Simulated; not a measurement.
**fcc Pd(100) / fcc Pt(100) interface: specific resistance**

Aim: the specific resistance of the fcc Pd(100) / fcc Pt(100) interface.

Program: an electronic-structure code. Level of theory: plane-wave DFT, PBE, PAW files; ballistic transport by layer matching (Landauer), zero bias; PAW set soft_1, in the first sound run; inputs show where later runs differ. Results are calculated unless marked as measured.

Most raw output is cut from this account.

## Step 1: Set-up

The cell holds 20 atoms: 10 Pd and 10 Pt. Cell: a = 2.762 Å, b = 2.762 Å, c = 39.060 Å, α = 90.0°, β = 90.0°, γ = 90.0°. It derives from Pd and Pt. Regions: Pd, 10 atoms (10 Pd); Pt, 10 atoms (10 Pt). The structure's axis is c.

## Step 2: Transmission: PBE

Both metals share one in-plane lattice, the mean of the two, each at its own atomic volume. The two leads are named in the middle of each metal, so that only one of the cell's two interfaces is crossed. The mesh across the current, 44×44, is finer than the density's, because channels open and close sharply across the zone. Energies from -0.27 to 0.27 eV in steps of 0.036 eV cover the slope of the Fermi function at 300 K, so the program can form a conductance.

input.yaml

```yaml
crystal:
  lattice:
    - [2.761817666, 0.0, 0.0]
    - [0.0, 2.761817666, 0.0]
    - [0.0, 0.0, 39.0599663065]
  atoms:
    - { symbol: Pd, position: [0.0, 0.0, 0.0256016606] }
    - { symbol: Pd, position: [0.5, 0.5, 0.0749872173] }
    - { symbol: Pd, position: [0.0, 0.0, 0.124372774] }
    - { symbol: Pd, position: [0.5, 0.5, 0.1737583307] }
    - { symbol: Pd, position: [0.0, 0.0, 0.2231438874] }
    - { symbol: Pd, position: [0.5, 0.5, 0.2725294441] }
    - { symbol: Pd, position: [0.0, 0.0, 0.3219150008] }
    - { symbol: Pd, position: [0.5, 0.5, 0.3713005576] }
    - { symbol: Pd, position: [0.0, 0.0, 0.4206861143] }
    - { symbol: Pd, position: [0.5, 0.5, 0.470071671] }
    - { symbol: Pt, position: [0.0, 0.0, 0.520071671] }
    - { symbol: Pt, position: [0.5, 0.5, 0.5706861143] }
    - { symbol: Pt, position: [0.0, 0.0, 0.6213005576] }
    - { symbol: Pt, position: [0.5, 0.5, 0.6719150008] }
    - { symbol: Pt, position: [0.0, 0.0, 0.7225294441] }
    - { symbol: Pt, position: [0.5, 0.5, 0.7731438874] }
    - { symbol: Pt, position: [0.0, 0.0, 0.8237583307] }
    - { symbol: Pt, position: [0.5, 0.5, 0.874372774] }
    - { symbol: Pt, position: [0.0, 0.0, 0.9249872173] }
    - { symbol: Pt, position: [0.5, 0.5, 0.9756016606] }
kpoints:
  mp_grid: { grid: [14, 14, 1] }
hamiltonian:
  xc: pbe
  pseudopotentials: { kind: paw, paw: { folder: soft_1 } }
scf:
  occupations: { method: fermi_dirac, width: 0.1 }
output:
  transmission:
    leads: [[4, 5], [14, 15]]
    kmesh: [44, 44]
    e_range: [-0.27, 0.27]
    de: 0.036
  write_potential: true
  write_density: true
  volumetric_format: npy
  elf: true
```

Launch:

```sh
$ dft run input.yaml --threads 4 --pin off --max-ram 15360MiB --backend cpu --events-out ev --progress --plain --runs-dir out
```

Wall time 5.2 min (4 threads of Arm Neoverse V1, shared host); peak memory 2.4 GiB.

This step gave:

```yaml
free_energy: -194976.5484 eV
energy_at_zero_smearing: -194975.9628 eV
fermi_energy: 21.58 eV
cell_area: 7.628 Å²
step_of_the_lead_s_potential: 1.2 meV
ballistic_conductance_of_the_lead: 1.60e15 S/m²
estimated_errors_of_the_lead_s_conductance: 0, 1.7, 10.6 % (band edges, k-mesh, distance from neutral)
lead_conductance_per_cell: 1.577 G₀
step_of_the_upper_lead_s_potential: 1.5 meV
ballistic_conductance_of_the_upper_lead: 2.11e15 S/m²
conductance_of_the_junction: 1.34e15 S/m²
junction_conductance_per_cell: 1.317 G₀
estimated_errors_of_the_junction_s_conductance: 0.6, 1.2, 1.4, 1.5, 10.4 % (energy step, band edges, k-mesh, leads' steps, distance from neutral)
area_resistance_that_the_stack_adds_contact_term_taken_off_spin_by_spin: 0.1990 fΩ m²
```

Per spin. Table of transmission, zone mean by energy, zero at the Fermi level:

| energy (eV) | transmission, zone mean |
| --- | --- |
| -0.270 | 2.12 |
| -0.234 | 2.12 |
| -0.198 | 2.12 |
| -0.162 | 2.03 |
| -0.126 | 1.95 |
| -0.090 | 1.78 |
| -0.054 | 1.58 |
| -0.018 | 1.38 |
| 0.018 | 1.21 |
| 0.054 | 1.10 |
| 0.090 | 0.991 |
| 0.126 | 0.941 |
| 0.162 | 0.892 |
| 0.198 | 0.842 |
| 0.234 | 0.771 |
| 0.270 | 0.676 |

Per spin. Table of open channels, zone mean by energy, zero at the Fermi level:

| energy (eV) | lead | upper lead |
| --- | --- | --- |
| -0.270 | 2.38 | 2.38 |
| -0.234 | 2.40 | 2.38 |
| -0.198 | 2.46 | 2.44 |
| -0.162 | 2.37 | 2.43 |
| -0.126 | 2.31 | 2.33 |
| -0.090 | 2.14 | 2.35 |
| -0.054 | 1.90 | 2.25 |
| -0.018 | 1.64 | 2.18 |
| 0.018 | 1.46 | 2.03 |
| 0.054 | 1.32 | 1.90 |
| 0.090 | 1.14 | 1.73 |
| 0.126 | 1.06 | 1.59 |
| 0.162 | 0.990 | 1.45 |
| 0.198 | 0.957 | 1.36 |
| 0.234 | 0.895 | 1.26 |
| 0.270 | 0.782 | 1.19 |

Transmission over k1 and k2. At -0.0180 eV from the Fermi level (the log's summary may quote the solved energy on the other side of it).

Ten even steps from '_' (0.00) to '@' (3.25), each cell a mean:
```
++==::__--##%%@@**==..__________________::++##@@%%**..__--++
......::======--______________--____________..======--......
__..==::--------::____....::++%%==....____..::--------::==__
**##++----++++**++++--------**%%==------==++++**++++----####
@@@@++--++********++++------##%%**----==++********++==--##@@
@@##..::--++********++++==++##%%##==++++**********++::..--%%
##==____..++++********++++++******++++**********++++____..==
::______..--==++++**************************++++==--______..
________::------++++********************++++++------..______
______..::----++++++**********************++++==----::______
____::**##%%%%%%##**********%%%%##**********%%%%%%%%##++____
______::++++**##************##%%************####++++++..____
________::------++++********************++++==------..______
________::----++++++**********************++++==----..______
++::______==++++********++**********++********++++--______::
%%++____--++**********++++++******++++++********++++..__..**
@@@@==::==**********++++--==##%%##----++++********++----**@@
@@##++--==++******++++------**%%==------++++******++----##%%
::++++----==++====--..::::--**##==::::::..--==++====----**==
____::::::----::..__________::##::__________::------::::..__
==--::..++####**::..______________________..--####**==__::--
++++::__..##@@@@%%**--__________________==##@@@@@@++____==++
```
Columns: k1 (b1) from -0.5 to 0.477; rows upwards: k2 (b2) from -0.5 to 0.477.

Open channels over k1 and k2. At -0.0180 eV from the Fermi level (the log's summary may quote the solved energy on the other side of it).

Ten even steps from '_' (0.00) to '@' (4.00), each cell a mean:
```
====..::**##%%@@##**::__________________--##%%@@%%##++..::==
::..--==========______________++____________..==++++====::..
--++**::::::----::____::::--**@@++::::..__..::----::::::##++
####**::--==========--::::::++##==::::::==++++==++==::::####
@@@@**::==============--::--**##++::::--==++++==++++--::##@@
@@%%::..--================++######====++==++++==++==::..==@@
@@++____..==============++==++**++++==++==++++==++==____..**
==______::----==========++==++====++==++==++++==--::..____..
________--::::--========++==++====++==++==++++::::::::______
______..==::::==++======++==++**++++==++==++++==::::--______
____--**@@########**++==++++######++====++##########%%++..__
______::**==++####++====++++####**++==++==**####++++**..____
________--::::--========++==++====++==++==++==::::::::______
________--::::==========++==++====++==++==++++--::::::______
%%--______==============++==++====++==++==++++==++--______==
@@**____::==============++++####**++==++==++++==++==..__..%%
@@@@++::--==========++==--==######----====++++==++==--::##@@
@@##**::--============::::::++##==::::--==++++==++==--::##%%
++##**::::--====----..------##%%++------..----====--::::##**
__::++::::::::::..__________::##::__________..::::::::::==::
==::::==######%%--::__________..________..::++%%####**--::--
====::..++##@@@@@@%%**________________..##@@@@@@@@**--__==++
```
Columns: k1 (b1) from -0.5 to 0.477; rows upwards: k2 (b2) from -0.5 to 0.477.

Electrostatic potential energy in the ca plane at fractional y = 0.000, with atoms of Pd and Pt within 0.2 Å of it. With pseudopotentials it is smooth inside the atoms' cores, unlike the true potential.

Ten even steps from '0' (-50 eV) to '9' (25 eV), each cell a mean:
```
98410379999962015899998300169999972002799999
99644589999985347999999632489999985225899999
99987899999998789999999877899999998778999999
99999999999999999999999999999999999999999999
99998999999999899999999988999999999889999999
99765799999986568999999744689999996446999999
98522489999973126999998410269999973003799999
97300279999951004899997200159999961001699999
```
Columns run along c (16.0 Å, from fractional 0.29 to 0.70 of the cell; values clipped at the 3rd and 97th percentile), rows up along a (2.8 Å). Atoms in or near the plane, at fractional coordinates: Pd at (0.32, 0.00), Pd at (0.42, 0.00), Pt at (0.52, 0.00), Pt at (0.62, 0.00).

ELF in the ca plane at fractional y = 0.000, with atoms of Pd and Pt within 0.2 Å of it. It is the smooth field of the valence electrons, not physical close to the nuclei.

Values, 5 rows by 16 columns, each cell a mean:
```
0.28 0.35 0.28 0.17 0.32 0.36 0.23 0.19 0.44 0.53 0.23 0.19 0.46 0.51 0.21 0.20
0.21 0.31 0.21 0.20 0.23 0.30 0.21 0.20 0.29 0.32 0.24 0.24 0.29 0.32 0.24 0.24
0.21 0.21 0.21 0.20 0.21 0.21 0.21 0.20 0.26 0.26 0.25 0.26 0.26 0.26 0.26 0.26
0.23 0.37 0.23 0.19 0.26 0.36 0.21 0.20 0.34 0.40 0.23 0.22 0.35 0.39 0.23 0.23
0.30 0.30 0.30 0.16 0.33 0.31 0.25 0.19 0.48 0.56 0.23 0.18 0.50 0.55 0.21 0.19
```
Columns run along c (16.0 Å, from fractional 0.29 to 0.70 of the cell), rows up along a (2.8 Å). Atoms in or near the plane, at fractional coordinates: Pd at (0.32, 0.00), Pd at (0.42, 0.00), Pt at (0.52, 0.00), Pt at (0.62, 0.00).

Valence density in the ca plane at fractional y = 0.000, with atoms of Pd and Pt within 0.2 Å of it. It is the smooth field of the valence electrons, not physical close to the nuclei.

Ten even steps from '0' (0 e/Å³) to '9' (15 e/Å³), each cell a mean:
```
00277300000015861000000256310000003553000000
00023100000001320000000022100000001221000000
00000000000000000000000000000000000000000000
00000000000000000000000000000000000000000000
00000000000000000000000000000000000000000000
00011000000000110000000011000000000110000000
00155200000003641000000144200000002442000000
00389400000016972000000267410000003663000000
```
Columns run along c (16.0 Å, from fractional 0.29 to 0.70 of the cell), rows up along a (2.8 Å). Atoms in or near the plane, at fractional coordinates: Pd at (0.32, 0.00), Pd at (0.42, 0.00), Pt at (0.52, 0.00), Pt at (0.62, 0.00).

The larger of the two leads' potential steps is 1.5 meV from period to period, small in itself. The program estimates the junction's conductance to 1.4 % from the k-mesh, 10 % from the leads' distance from neutral and 1.5 % from their steps.

## Step 3: Resistance: PBE

This step: plane-wave DFT, PBE, PAW files; ballistic transport by layer matching (Landauer), zero bias; specific resistance of one interface, 1/T less the mean of the leads' 1/N; PAW set soft_1.

This step gave:

| Quantity | Value |
| --- | --- |
| area resistance | 0.2006 fΩ m² |
| T over the leads' mean channel count | 0.7176 |
| twice the interface resistance (2AR, or 2AR* for magnets) | 0.4012 fΩ m² |

Twice the interface resistance is 0.401 fΩ m² here.

By hand, with T and the leads' channels N averaged over the energies near the Fermi level: RA = A (h/2e²)(1/T − ½[1/N₁ + 1/N₂]) = 7.628×10⁻²⁰ m² × 12 906 Ω × (1/1.317 − ½[1/1.580 + 1/2.090]) = 0.201 fΩ m².

## Step 4: Transmission: PBE, coarse mesh, least span asked of the mesh across the current 40 Å

The same cell on a mesh a third as fine shows what a quick run would give. To save time only the energies from -0.06 to 0.06 eV are solved. The mesh is 16×16 and the cutoff, the files' own for this level, 420 eV.

This step: plane-wave DFT, PBE, PAW files; ballistic transport by layer matching (Landauer), zero bias; PAW set soft_1.

input.yaml: that of step 2 with these lines changed.

```diff
@@ -36,5 +36,5 @@
     leads: [[4, 5], [14, 15]]
-    kmesh: [44, 44]
-    e_range: [-0.27, 0.27]
-    de: 0.036
+    kmesh: [16, 16]
+    e_range: [-0.06, 0.06]
+    de: 0.04
   write_potential: true
@@ -42,2 +42 @@
   volumetric_format: npy
-  elf: true
```

Elapsed: 67 s, on 4 threads; peak memory 2.4 GiB.

The run finished; it serves as a test, and its numbers are not taken as the result.

## Step 5: Resistance: PBE, coarse mesh

This step: plane-wave DFT, PBE, PAW files; ballistic transport by layer matching (Landauer), zero bias; specific resistance of one interface, 1/T less the mean of the leads' 1/N; PAW set soft_1.

Numbers from this step:

```yaml
area_resistance: 0.1968 fΩ m²
t_over_the_leads_mean_channel_count: 0.7166
twice_the_interface_resistance_2ar_or_2ar_star_for_magnets: 0.3936 fΩ m²
```

Twice the interface resistance is 0.394 fΩ m² here, against 0.401 in the first run; 71.7 % of the two leads' mean channel count pass, 71.8 % before.

## Step 6: Transmission: LDA

The functional changes to LDA at the same atoms, which shifts d bands against the Fermi level. To save time only the energies from -0.06 to 0.06 eV are solved. The mesh is 44×44 and the cutoff, the files' own for this level, 420 eV.

This step: plane-wave DFT, LDA, PAW files; ballistic transport by layer matching (Landauer), zero bias; PAW set soft_1.

input.yaml: that of step 4 with these lines changed.

```diff
@@ -29,4 +29,4 @@
 hamiltonian:
-  xc: pbe
-  pseudopotentials: { kind: paw, paw: { folder: soft_1 } }
+  xc: lda
+  pseudopotentials: { kind: paw, paw: { folder: soft_1 }, xc_functional: pbe }
 scf:
@@ -36,3 +36,3 @@
     leads: [[4, 5], [14, 15]]
-    kmesh: [16, 16]
+    kmesh: [44, 44]
     e_range: [-0.06, 0.06]
```

It took 2.1 min on 4 threads; peak memory 2.3 GiB; 7.7 min of CPU time.

This step gave:

```yaml
free_energy: -190909.5722 eV
energy_at_zero_smearing: -190908.9834 eV
fermi_energy: 21.22 eV
```

Per spin. Transmission, zone mean against energy, zero at the Fermi level:

| energy (eV) | transmission, zone mean |
| --- | --- |
| -0.0600 | 1.68 |
| -0.0200 | 1.45 |
| 0.0200 | 1.25 |
| 0.0600 | 1.11 |

Over the solved energies the transmission per spin lies between 1.11 and 1.68, out of 1.64 channels of the lead on average (up to 2.03).

## Step 7: Resistance: LDA

This step: plane-wave DFT, LDA, PAW files; ballistic transport by layer matching (Landauer), zero bias; specific resistance of one interface, 1/T less the mean of the leads' 1/N; PAW set soft_1.

This step gave:

- area resistance: 0.1835 fΩ m²
- T over the leads' mean channel count: 0.7328
- twice the interface resistance (2AR, or 2AR* for magnets): 0.3671 fΩ m²

Twice the interface resistance is 0.367 fΩ m² here, against 0.401 in the first run; 73.3 % of the two leads' mean channel count pass, 71.8 % before.

## Step 8: Transmission: r2SCAN, cutoff 500 eV

The same with r2SCAN, the dearer rung. To save time only the energies from -0.06 to 0.06 eV are solved. The mesh is 44×44 and the cutoff, the files' own for this level, 500 eV.

This step: plane-wave DFT, r2SCAN, PAW files; ballistic transport by layer matching (Landauer), zero bias; PAW set soft_1.

input.yaml: that of step 6 with these lines changed.

```diff
@@ -29,4 +29,4 @@
 hamiltonian:
-  xc: lda
-  pseudopotentials: { kind: paw, paw: { folder: soft_1 }, xc_functional: pbe }
+  xc: r2scan
+  pseudopotentials: { kind: paw, paw: { folder: soft_1 } }
 scf:
```

Elapsed: 4 min, on 4 threads; peak memory 3.4 GiB.

This step gave:

```
free energy                        : -195240.7130 eV
energy at zero smearing            : -195240.1553 eV
Fermi energy                       : 21.33 eV
step of the lead's potential       : 1.1 meV
step of the upper lead's potential : 1.6 meV
```

Per spin. Table of transmission, zone mean by energy, zero at the Fermi level:

| energy (eV) | transmission, zone mean |
| --- | --- |
| -0.0600 | 1.48 |
| -0.0200 | 1.28 |
| 0.0200 | 1.11 |
| 0.0600 | 1.02 |

Over the solved energies the transmission per spin lies between 1.02 and 1.48, out of 1.47 channels of the lead on average (up to 1.78).

## Step 9: Resistance: r2SCAN

This step: plane-wave DFT, r2SCAN, PAW files; ballistic transport by layer matching (Landauer), zero bias; specific resistance of one interface, 1/T less the mean of the leads' 1/N; PAW set soft_1.

Numbers from this step:

```
area resistance                                           : 0.2260 fΩ m²
T over the leads' mean channel count                      : 0.7014
twice the interface resistance (2AR, or 2AR* for magnets) : 0.4520 fΩ m²
```

Twice the interface resistance is 0.452 fΩ m² here, against 0.401 in the first run; 70.1 % of the two leads' mean channel count pass, 71.8 % before.

## Step 10: What came out

| Property | Result |
| --- | --- |
| 2AR, PBE | 0.401 fΩ m² |
| 2AR, LDA | 0.367 fΩ m² |
| 2AR, r2SCAN | 0.452 fΩ m² |

One interface gives 2AR = 0.401 fΩ m² (PBE). The functionals span 0.367 to 0.452 fΩ m². A mesh a third as fine gives 0.394 against 0.401 fΩ m². The formula assumes diffuse scattering between interfaces; layers sit on ideal sites at each metal's own atomic volume. Spin-orbit coupling is left out, which matters for Pt. Among the rungs at advised settings, the program's error estimate for the conductance, leads' steps apart, is near 10 %.

[Logs are printed without paths, hosts, clocks, repeated set-up lines and the standing remarks that a program may print on its own settings, such as how far it seeks lower states.]

[Hosts, paths, dates, database ids (printed as entryN), source tags and the programs' standing remarks are cut or masked in the printed files.]
